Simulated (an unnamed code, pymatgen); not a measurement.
# What does TiNiCl6 look like in a diffractometer?

Space group R-3 (no. 148), a = 5.9173 Å, c = 15.9856 Å.

```csv
site,atom,x,y,z
3b,Ni,1/3,2/3,1/6
3a,Ti,0,0,0
18f,Cl,0.9988,0.6512,0.2502
```

A made-up structure: cell and coordinates come from a PBEsol relaxation of a made-up starting structure.

Predict the lines for Cu Kα (mean) X-rays, λ = 1.54184 Å, 0° to 50° (all lines), with no thermal factor.

```
2θ (°)   d (Å)      I  hkl
16.637  5.3285    0.7  003
18.179  4.8799    1.8  101
20.588  4.3140   89.9  012
28.320  3.1514   26.4  104
30.207  2.9586    0.1  110
33.023  2.7125    0.6  015
33.639  2.6643    5.5  006
34.680  2.5867  100.0  113
35.482  2.5300    0.5  021
36.837  2.4399    9.8  202
41.882  2.1570   15.7  024
43.380  2.0859    0.3  107
45.359  1.9994    0.2  205
45.833  1.9798   59.2  116
47.273  1.9228    1.3  211
48.352  1.8824   12.9  122
48.925  1.8617    5.4  018
```

The strongest lines are 113 at 34.68°, 012 at 20.59° and 116 at 45.83°. Calculated with pymatgen: kinematic powder X-ray diffraction, neutral independent atoms without anomalous dispersion, Lorentz-polarisation factor of an unpolarised beam without monochromator. In this Laue class inequivalent planes fall at the same angle; a line is named by one strong member, which may differ between radiations.

Q: Which lines appear with neutrons of λ = 1.909 Å between 0° and 50°, and how strong are they (lines of intensity 2 or more; no thermal factor)?

```tsv
2θ (°)	d (Å)	I	hkl
20.638	5.3285	4.6	003
22.559	4.8799	11.7	101
25.566	4.3140	4.9	012
37.642	2.9586	11.4	110
41.206	2.7125	4.0	015
41.987	2.6643	17.2	006
43.309	2.5867	100.0	113
44.330	2.5300	3.7	021
```

The strongest lines are 113 at 43.31°, 006 at 41.99° and 101 at 22.56°. Calculated with pymatgen: kinematic powder neutron diffraction, constant wavelength, bound coherent scattering lengths of natural elements, Lorentz factor 1/(sin² θ cos θ), nuclear scattering alone. In this Laue class inequivalent planes fall at the same angle; a line is named by one strong member, which may differ between radiations.

Scattering powers: Ni Z = 28, b = 10.3 fm, Ti Z = 22, b = -3.438 fm and Cl Z = 17, b = 9.577 fm. Ti scatters neutrons with a negative length.

Measured cost of the runs behind these results (TiNiCl6), all on 4 threads of Arm Neoverse V2, shared host:

| program | run | level | atoms | k-mesh | cutoff | wall time |
| --- | --- | --- | --- | --- | --- | --- |
| pymatgen | X-ray powder pattern | – | – | – | – | 1.2 s |
| pymatgen | neutron powder pattern | – | – | – | – | 1.2 s |
| unnamed code | cell relaxation | PBEsol, spin-polarised | 8 | 5×5×5 | 420 eV | 53 s |

[Logs are printed without paths, hosts, clocks, repeated set-up lines and the standing remarks that a program may print on its own settings, such as how far it seeks lower states.]

[A formula made up here can match a known compound.]
